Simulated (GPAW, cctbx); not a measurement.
## What do these deviations say about the bonding?

YPb3, Pm-3m (no. 221), a = 4.8989 Å, b = 4.8989 Å, c = 4.8989 Å, α = 90.00°, β = 90.00°, γ = 90.00°.

| atom | mult. | x | y | z |
| --- | --- | --- | --- | --- |
| Pb1 | 3 | 0 | 1/2 | 1/2 |
| Y1 | 1 | 0 | 0 | 0 |

The structure was built from the Cu3Au structure type, with a starting volume within about 10 % of a database entry's, and then relaxed; it need not be the stable form.

Absolute values of the static structure factors of the conventional cell from DFT (PBE, GPAW) against free spherical atoms, in electrons:

```csv
hkl,d (Å),free atoms,crystal
010,4.899,42.07,42.06
011,3.464,40.87,40.98
111,2.828,245.86,245.71
020,2.449,237.95,237.68
021,2.191,37.83,37.79
121,2.000,37.02,36.90
022,1.732,214.56,214.59
122,1.633,34.98,34.96
030,1.633,34.98,34.98
031,1.549,34.39,34.41
```

**Question.** Which way does charge move, and which reflections show it best?

Project each element's phase sum on the total phase. At low angle |F| should rise if density moves to atoms that scatter in phase and fall if it moves to atoms that scatter against it.

| hkl | Pb in phase | Y in phase | change (e) | (%) |
| --- | --- | --- | --- | --- |
| 010 | +1.0 | -1.0 | -0.01 | 0.0 |
| 011 | +1.0 | -1.0 | +0.11 | +0.3 |
| 111 | +3.0 | +1.0 | -0.16 | -0.1 |
| 020 | +3.0 | +1.0 | -0.28 | -0.1 |
| 021 | +1.0 | -1.0 | -0.04 | -0.1 |
| 121 | +1.0 | -1.0 | -0.11 | -0.3 |
| 022 | +3.0 | +1.0 | +0.03 | 0.0 |
| 122 | +1.0 | -1.0 | -0.02 | -0.1 |

Low-angle reflections that set elements apart and change by more than 0.05 e: 011 and 121. The real-space density gives Voronoi charges Pb -0.06, Y +0.17 e. The signs that these charges predict hold for 011 and fail for 121, so the simple rule can't give the direction here. The reflections see the density near the nuclei and the atoms' change of size and shape; Voronoi cells count what crosses the midplanes.

Run times and hardware (YPb3), on shared hosts:

| program | run | level | atoms | k-mesh | cutoff | hardware | wall time |
| --- | --- | --- | --- | --- | --- | --- | --- |
| GPAW | relaxation | PBE | 4 | 4×4×4 | 570 eV | 4 MPI ranks of Arm Neoverse N1 | 38 s |
| GPAW | SCF and density | PBE | 4 | 5×5×5 | 450 eV | 4 MPI ranks of Arm Neoverse N1 | 15 s |
| cctbx | structure factors | – | – | – | – | 1 thread of Arm Neoverse N1 | 0.41 s |

Each time is that of one step. Some steps read the files of earlier runs, which need not all be listed here.

[Outputs are excerpts: Python notices, other lines and further rows are left out; steps that failed or that the build refused (PBEsol, TPSS) are not shown.]

[Logs are printed without paths, hosts, clocks, repeated set-up lines and the standing remarks that a program may print on its own settings, such as how far it seeks lower states.]
